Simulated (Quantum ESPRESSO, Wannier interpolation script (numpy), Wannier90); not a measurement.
# Turning the moments of 1T MoBrI monolayer, part 2 of 2

Aim: see how the Hall vector of 1T MoBrI monolayer follows the direction of the moments.

Quantum ESPRESSO and Wannier90; PBE, plane waves, spinors with spin–orbit coupling; Wannier interpolation.

So far. Step 3 (Relaxation): Over 11 geometries the lattice constant goes from 3.861 to 3.872 Å and the thickness between the outer atoms from 3.16 to 3.15 Å; the total force ends at 0.012 eV/Å. Step 4 (SCF on spinors, Quantum ESPRESSO): The run ends ferromagnetic, in the typed pattern.

### 8. Berry-phase sums

Level of this step: Wannier interpolation of PBE plane-wave DFT on spinors with spin-orbit coupling, PseudoDojo norm-conserving fully relativistic potentials; rigid bands, intrinsic parts; majority spin along the axis (Wannier interpolation script (numpy)).

The Berry curvature peaks sharply where spin–orbit coupling splits states near the Fermi energy, so the sum is repeated on finer meshes, and a temperature smooths the occupation step.

A script takes Wannier90's subspace and gauge as they are, with no iterations of its own, and reads the exact spin matrices. Pairs of states closer than 0.02 eV are damped in the spin and orbital sums (the key broadening serves the optics alone). Meshes are rounded to multiples of the Wannier mesh, and the results are averaged over the point group, which imposes its zeros and equalities. The cell holds 16.3 Å along the normal, vacuum included. Logs give S/cm of that cell; tables and results give the sheet's conductance, and components with a current or field along the normal have no meaning. The axis is that of the majority spin, which the programs print as a positive magnetization.

berry.in

```
seed = w
model = wannier90
reduce_mesh = true
fermi_energy = 1.33744
temperature = 100
threads = 4
electrons = 20
moments = -0.000 -0.000 1.555  0.000 -0.000 0.021  0.000 -0.000 0.001
meshes = 48 48 1  104 104 1  156 156 1
outer_window = -15.77 17.79
frozen_window = -15.77 4.34
broadening = 0.05
plane = -0.5 -0.5 -0.0  1 0 0  0 1 0
plane_points = 61
node_window = 0.2
node_mesh = 14
```

The run is started by

```sh
> python berry.py berry.in
```

The program printed:

```text
Wannier interpolation of Berry-phase quantities

 bands 94, functions 28, k-points 16 (4 4 1), neighbours 8
 states in the outer window: 80 to 93; frozen: 26 to 28
 subspace: Omega_I = 38.7022 A^2 [...]; least singular value of the projections 1.85e-01; [...]; share on the trial orbitals 0.9279
 total spread 51.6957 A^2
   n      centre (A)                     spread (A^2)
   1    0.0000    0.0000    7.4890     4.7902
   2    0.0000    0.0000    7.1758     3.7057
   3    0.0000    0.0000    8.1514     1.4084
   4    0.0000    0.0000    8.1673     1.6569
   5    0.0000    0.0073    8.1574     1.4830
   6    0.0000    0.0104    8.1422     1.6755
[...]
sums are averaged over 6 operations of the point group (3 with time reversal)
 Fermi level of the model for 20 electrons at 100 K: 1.3522 eV (+15 meV from the typed one)
 model ready after 2 s

 anomalous Hall conductivity at the Fermi level (S/cm)
   mesh            T = 0: yz          zx          xy    |  T: yz          zx          xy       seconds   points summed
   48   48    1          0.0         0.0       -25.0  |         0.0         0.0       -24.7       2.4      2304
  104  104    1          0.0         0.0       -25.1  |         0.0         0.0       -24.5       2.0      2016
  156  156    1          0.0         0.0       -24.3  |         0.0         0.0       -24.4       3.4      4384
 mesh 48 48 1: spin Hall z:xy x:yz y:zx     -14.2      -0.6      -1.9; orbital    -397.0     -76.1     504.4; Nernst   0.000   0.000   0.107
 mesh 104 104 1: spin Hall z:xy x:yz y:zx     -14.1      -0.6      -1.9; orbital    -395.2     -76.1     503.3; Nernst   0.000   0.000   0.112
 mesh 156 156 1: spin Hall z:xy x:yz y:zx     -14.0      -0.6      -1.9; orbital    -395.7     -76.1     505.0; Nernst   0.000   0.000   0.111
 largest part removed by the averaging on the shifted mesh 48 48 1 (noise of model and mesh): ahc 0, shc 0, ohc 1

 at the Fermi level, T = 100 K: states below 20.000, density of states 1.035 /eV a cell
 anomalous Nernst conductivity yz zx xy (A/(m K)):     0.000     0.000     0.111
 plasma energies xx yy zz (eV):    1.514    1.514    0.000
 spin moment of the model (muB):    0.000    0.000    1.994
 orbital moment about the atoms (muB):   0.0000   0.0000   0.0296
 spin Hall conductivity ((hbar/e) S/cm); rows current, columns field
   x       -10.2        0.0        0.0
             0.0       10.2       -0.6
             0.0        1.9        0.0
   y         0.0       10.2        0.6
            10.2        0.0        0.0
            -1.9        0.0        0.0
   z         0.0      -14.0        0.0
            14.0        0.0        0.0
             0.0        0.0        0.0
 orbital (atom-centred) Hall conductivity ((hbar/e) S/cm); rows current, columns field
   x      -101.0        0.0        0.0
             0.0      101.0      -76.1
             0.0     -505.0        0.0
   y         0.0      101.0       76.1
           101.0        0.0        0.0
           505.0        0.0        0.0
   z         0.0     -395.7        0.0
           395.7        0.0        0.0
             0.0        0.0        0.0
 Berry curvature dipole D_ab:   0.0000  -0.0004   0.0000   0.0004   0.0000   0.0000   0.0000   0.0000   0.0000

[...]
curvature map on 61 x 61 points: largest |Omega| x y z (A^2)        1.7        1.7       21.0

 touching points of neighbouring bands within 0.2 eV: 0 found (0 s; the search isn't exhaustive)
    k (fractional)              lower band  E-EF (eV)  Chern number

 done after 13 s
```

It took 14 s on 4 threads of Arm Neoverse N1, shared host; peak memory 0.14 GiB; 37 s of CPU time.

The model follows the run's bands within 1.5 eV of the Fermi energy to 24 meV r.m.s. and 110 meV at worst, inside the 50 and 400 meV that were set as limits.

On the meshes from coarse to fine the Hall conductance at 100 K reads -0.104, -0.103 and -0.103 e²/h. The value is small.

On the meshes from coarse to fine the spin Hall component z:xy at 100 K reads -0.060, -0.059 and -0.059 (hbar/e) e²/h. The value is small.

T = 100 K, mesh [156, 156, 1]. Anomalous Hall conductivity, xy against shift of the Fermi energy, zero at the neutral filling:

```
shift of the Fermi energy (eV)  anomalous Hall conductivity, xy (e²/h)
                         -1.50                                  -0.708
                         -1.40                                   -0.35
                         -1.30                                   0.038
                         -1.20                                    0.09
                         -1.10                                   0.086
                         -1.00                                   0.034
                         -0.90                                   0.196
                         -0.80                                   0.796
                         -0.65                                   0.882
                         -0.55                                  -0.032
                         -0.45                                    0.01
                         -0.35                                   -0.08
                         -0.25                                   0.118
                         -0.15                                    1.07
                         -0.05                                    0.02
                          0.00                                  -0.102
                          0.05                                  -0.174
                          0.15                                  -0.202
                          0.25                                  -0.111
                          0.35                                   0.013
                          0.45                                  -0.055
                          0.55                                  -0.493
                          0.65                                   -0.56
                          0.80                                   -1.46
                          0.90                                  -0.401
                          1.00                                  -0.593
                          1.10                                  -0.216
                          1.20                                   0.342
                          1.30                                   0.516
                          1.40                                   0.765
                          1.50                                   0.798
```

T = 100 K, mesh [156, 156, 1]. The spin Hall conductivity, z:xy by shift of the Fermi energy, zero at the neutral filling:

```csv
shift of the Fermi energy (eV),"spin Hall conductivity, z:xy ((hbar/e) e²/h)"
-1.50,0.322
-1.40,0.167
-1.35,0.042
-1.25,-0.046
-1.20,-0.048
-1.10,-0.046
-1.00,-0.02
-0.95,-0.016
-0.85,-0.343
-0.75,-0.906
-0.70,-0.589
-0.60,-0.081
-0.55,0.053
-0.45,0.006
-0.35,-0.024
-0.30,-0.065
-0.20,0.223
-0.10,0.12
-0.05,0.007
0.00,-0.059
0.05,-0.099
0.10,-0.116
0.20,-0.102
0.30,-0.023
0.35,-0.011
0.45,-0.047
0.55,-0.254
0.60,-0.495
0.70,-0.384
0.75,-0.528
0.85,-0.761
0.95,-0.211
1.00,0.272
1.10,0.166
1.20,-0.177
1.25,-0.591
1.35,-0.144
1.40,0.042
1.50,0.206
```

### 9. The state with spin–orbit coupling, Quantum ESPRESSO

The moments are set along another axis, and the chain is run anew.

Starting order: parallel moments, majority spin along (1.00, 0.00, 0.00).

scf.in

```
&control
  calculation = 'scf', prefix = 'w', outdir = './tmp', pseudo_dir = './pseudo'
/
&system
  ibrav = 0, nat = 3, ntyp = 3
  ecutwfc = 68
  occupations = 'smearing', smearing = 'fd', degauss = 0.003675
  nbnd = 39
  noncolin = .true., lspinorb = .true.
  starting_magnetization(1) = 0.214, angle1(1) = 90.0000, angle2(1) = 0.0000
/
&electrons
  conv_thr = 1e-09, mixing_beta = 0.4, mixing_mode = 'plain', electron_maxstep = 100
/
CELL_PARAMETERS angstrom
 3.87219146 0.00000000 0.00000000
 -1.93609573 3.35341617 0.00000000
 0.00000000 0.00000000 16.26000000
ATOMIC_SPECIES
 Mo 1.0 Mo.upf
 Br 1.0 Br.upf
 I 1.0 I.upf
ATOMIC_POSITIONS crystal
 Mo 0.00000000 0.00000000 0.50303527
 Br 0.33333333 0.66666667 0.59539228
 I 0.66666667 0.33333333 0.40157246
K_POINTS automatic
 6 6 1 0 0 0
```

The run is started by

```sh
> OMP_NUM_THREADS=1 mpirun -n 4 pw.x -nk 4 -in scf.in > scf.out
```

The program printed:

```text
[excerpt: banner, timings and solver notes left out]
[banner, memory and clock lines left out]
     bravais-lattice index     =            0
     lattice parameter (alat)  =       7.3174  a.u.
     unit-cell volume          =    1424.8246 (a.u.)^3
     number of atoms/cell      =            3
     number of atomic types    =            3
     number of electrons       =        28.00
[...]
xc contribution           =     -38.99539414 Ry
     ewald contribution        =     160.48787076 Ry
     total magnetization       =     1.99     0.00    -0.00 Bohr mag/cell
     absolute magnetization    =     2.05 Bohr mag/cell
     convergence has been achieved in  12 iterations
     XML data file, charge density, pseudopotentials, collected wavefunctions
                                        0.00s GPU  (     459 calls)
                                        0.00s GPU  (     459 calls)
[key lines of the parts left out:]
!    total energy              =    -197.88456565 Ry
the Fermi energy is     1.3397 ev
```

Elapsed: 4.8 min, on 4 MPI ranks.

Numbers from this step:

```
Fermi energy           : 1.340 eV
magnetization          : 1.99, 0, 0 μB
absolute magnetization : 2.05 μB
```

The run ends ferromagnetic, in the typed pattern.

### 10. Wannier90

Wannier90 is run for this member, with no localisation steps.

w.win

```
num_wann = 28
num_bands = 94
exclude_bands = 1-8
dis_win_max = 17.79
dis_froz_max = 4.34
dis_num_iter = 100
dis_conv_tol = 1e-7
dis_mix_ratio = 0.8
num_iter = 0
conv_tol = 1e-6
conv_window = 4
num_print_cycles = 50
guiding_centres = true
spinors = true
spn_formatted = true
write_u_matrices = true
begin projections
f=0.000000,0.000000,0.503035:s;d
f=0.333333,0.666667,0.595392:s;p
f=0.666667,0.333333,0.401572:s;p
end projections
begin unit_cell_cart
ang
 3.87219146 0.00000000 0.00000000
 -1.93609573 3.35341617 0.00000000
 0.00000000 0.00000000 16.26000000
end unit_cell_cart
begin atoms_frac
Mo 0.00000000 0.00000000 0.50303527
Br 0.33333333 0.66666667 0.59539228
I 0.66666667 0.33333333 0.40157246
end atoms_frac
mp_grid = 4 4 1
begin kpoints
 0.0000000000 0.0000000000 0.0000000000
 0.0000000000 0.2500000000 0.0000000000
 0.0000000000 0.5000000000 0.0000000000
 ... (the rest of the uniform mesh)
end kpoints
```

The run is started by

```sh
> OMP_NUM_THREADS=1 mpirun -n 4 wannier90.x w > wannier90.out
```

The program printed:

```text
[excerpt: banners, tables of k-points and intermediate centres left out]
                                    SYSTEM
                                    ------
                              Lattice Vectors (Ang)
                    a_1     3.872191   0.000000   0.000000
                    a_2    -1.936096   3.353416   0.000000
                    a_3     0.000000   0.000000  16.260000
                   Unit Cell Volume:     211.13723  (Ang^3)
                        Reciprocal-Space Vectors (Ang^-1)
                    b_1     1.622643   0.936834  -0.000000
[...]
 All done: wannier90 exiting
```

Wannier90's subspace iteration was stopped at its cap, which is common practice; the check of the interpolation is the first test of the model.

Read from the output:

```yaml
gauge_invariant_spread: 38.70 Å²
diagonal_spread: 0.2556 Å²
off_diagonal_spread: 12.81 Å²
total_spread: 51.77 Å²
```

Interpolated by postw90 (geninterp) along a path through the zone, the model misses the run's bands near the Fermi energy by 24 meV r.m.s. (106 meV at most).

### 11. Sums over the zone

The same sums are made on Wannier90's model.

berry.in

```
seed = w
model = wannier90
reduce_mesh = true
fermi_energy = 1.33974
temperature = 100
threads = 4
electrons = 20
moments = 1.553 -0.000 0.000  0.022 0.000 0.000  0.002 0.000 -0.000
meshes = 48 48 1  104 104 1  156 156 1
outer_window = -15.77 17.79
frozen_window = -15.77 4.34
broadening = 0.05
plane = -0.5 -0.5 -0.0  1 0 0  0 1 0
plane_points = 61
node_window = 0.2
node_mesh = 14
filled_bands = 20
```

The run is started by

```sh
> python berry.py berry.in
```

The program printed:

```text
Wannier interpolation of Berry-phase quantities

 bands 94, functions 28, k-points 16 (4 4 1), neighbours 8
 states in the outer window: 80 to 93; frozen: 26 to 28
 subspace: Omega_I = 38.7028 A^2 [...]; least singular value of the projections 1.85e-01; [...]; share on the trial orbitals 0.9279
 total spread 51.7654 A^2
   n      centre (A)                     spread (A^2)
   1   -0.0452    0.0013    7.3279     4.2770
   2    0.0451    0.0013    7.3279     4.2770
   3   -0.0003    0.0000    8.1594     1.5331
   4    0.0003    0.0000    8.1594     1.5331
   5    0.0003    0.0089    8.1498     1.5795
   6   -0.0003    0.0089    8.1498     1.5795
[...]
sums are averaged over 2 operations of the point group (0 with time reversal)
 Fermi level of the model for 20 electrons at 100 K: 1.3513 eV (+12 meV from the typed one)
 model ready after 3 s

 anomalous Hall conductivity at the Fermi level (S/cm)
   mesh            T = 0: yz          zx          xy    |  T: yz          zx          xy       seconds   points summed
   48   48    1         -2.6         0.0         0.0  |        -2.5         0.0         0.0       1.7      2304
  104  104    1         -2.5         0.0         0.0  |        -2.5         0.0         0.0       4.0      5616
  156  156    1         -2.5         0.0         0.0  |        -2.5         0.0         0.0       8.8     12480
 mesh 48 48 1: spin Hall z:xy x:yz y:zx     -32.2      -1.4       4.6; orbital    -384.2     -75.8     488.9; Nernst   0.001   0.000   0.000
 mesh 104 104 1: spin Hall z:xy x:yz y:zx     -32.4      -1.4       4.6; orbital    -385.4     -75.8     490.8; Nernst   0.001   0.000   0.000
 mesh 156 156 1: spin Hall z:xy x:yz y:zx     -32.4      -1.4       4.6; orbital    -385.5     -75.8     491.5; Nernst   0.001   0.000   0.000
 largest part removed by the averaging on the shifted mesh 48 48 1 (noise of model and mesh): ahc 1, shc 0, ohc 2

 at the Fermi level, T = 100 K: states below 20.000, density of states 1.015 /eV a cell
 anomalous Nernst conductivity yz zx xy (A/(m K)):     0.001     0.000     0.000
 plasma energies xx yy zz (eV):    1.503    1.509    0.000
 spin moment of the model (muB):    1.992    0.000    0.000
 orbital moment about the atoms (muB):   0.0540   0.0000   0.0000
 spin Hall conductivity ((hbar/e) S/cm); rows current, columns field
   x        -0.6        0.0        0.0
             0.0        1.0       -1.4
             0.0        1.8        0.0
   y         0.0       13.0        0.8
            13.5        0.0        0.0
             4.6        0.0        0.0
   z         0.0      -32.4        0.1
            31.7        0.0        0.0
             0.8        0.0        0.0
 orbital (atom-centred) Hall conductivity ((hbar/e) S/cm); rows current, columns field
   x       -85.9        0.0        0.0
             0.0       91.0      -75.8
             0.0     -499.6       -0.1
   y         0.0       92.4       75.9
            89.8        0.0        0.0
           491.5        0.0        0.0
   z         0.0     -385.5        0.1
           381.1        0.0        0.0
            -1.1        0.0        0.0
 Berry curvature dipole D_ab:   0.0000  -0.0005  -0.0007   0.0004   0.0000   0.0000   0.0000   0.0000   0.0000

[...]
curvature map on 61 x 61 points: largest |Omega| x y z (A^2)        1.8        1.7       34.8

 touching points of neighbouring bands within 0.2 eV: 0 found (0 s; the search isn't exhaustive)
    k (fractional)              lower band  E-EF (eV)  Chern number

 hybrid Wannier centres of the lowest 20 bands of the model
   normal  place   least direct gap (eV)   Chern number
   b3      0.0          0.005      not separated

 done after 22 s
```

Run time: 23 s. Hardware: 4 threads; peak memory 0.15 GiB.

The model follows the run's bands within 1.5 eV of the Fermi energy to 24 meV r.m.s. and 106 meV at worst, inside the 50 and 400 meV that were set as limits.

The lowest 20 bands of the model come within 5.5 meV of the next, too close against the model's miss for its index to be trusted.

The magnetic point group allows no Hall current in the plane, so the Hall and Nernst sums vanish at every filling.

### 12. The runs together

```csv
run,"Hall conductance, xy (e²/h)","miss along the path near the Fermi energy, r.m.s. (eV)"
"spin along (0.00, 0.00, 1.00)",-0.103,0.0244
"spin along (1.00, 0.00, 0.00)",0,0.0238
```

### 13. Outcome

```
Hall conductance, xy, spin along (0.00, 0.00, 1.00) : -0.103 e²/h
Hall conductance, xy, spin along (1.00, 0.00, 0.00) : 0 e²/h
```

What this shows: The sheet's Hall conductance is -0.103 e²/h with the spin along the normal and 0 e²/h with it in the plane, where the symmetry of this direction forbids it at every filling. The free energy is lowest for spin along (1.00, 0.00, 0.00), by 2.3 meV a cell; on these meshes that difference is a rough guide at best. Only the intrinsic part is computed; wherever there are carriers, scattering adds side-jump and skew parts of either sign. The typed magnetic state was kept; it was not shown to be the lowest, and a real sample may order otherwise. Without a Hubbard U, semilocal functionals describe the d shells of such compounds poorly.

[Logs and program files are shortened in this print: banners, set-up blocks, solver, clock and traceback lines can be left out without a mark of their own.]

[Logs are printed without paths, hosts, clocks, repeated set-up lines and the standing remarks that a program may print on its own settings, such as how far it seeks lower states.]

[Hosts, paths, dates, database ids (printed as entryN), source tags and the programs' standing remarks are cut or masked in the printed files.]

[Where a cell is said to come from a database of computed structures, the database is the Materials Project.]

[Lattice constants of own cells that a recipe calls measured were typed without a cited source.]

[This study's Quantum ESPRESSO runs used version 7.5.]
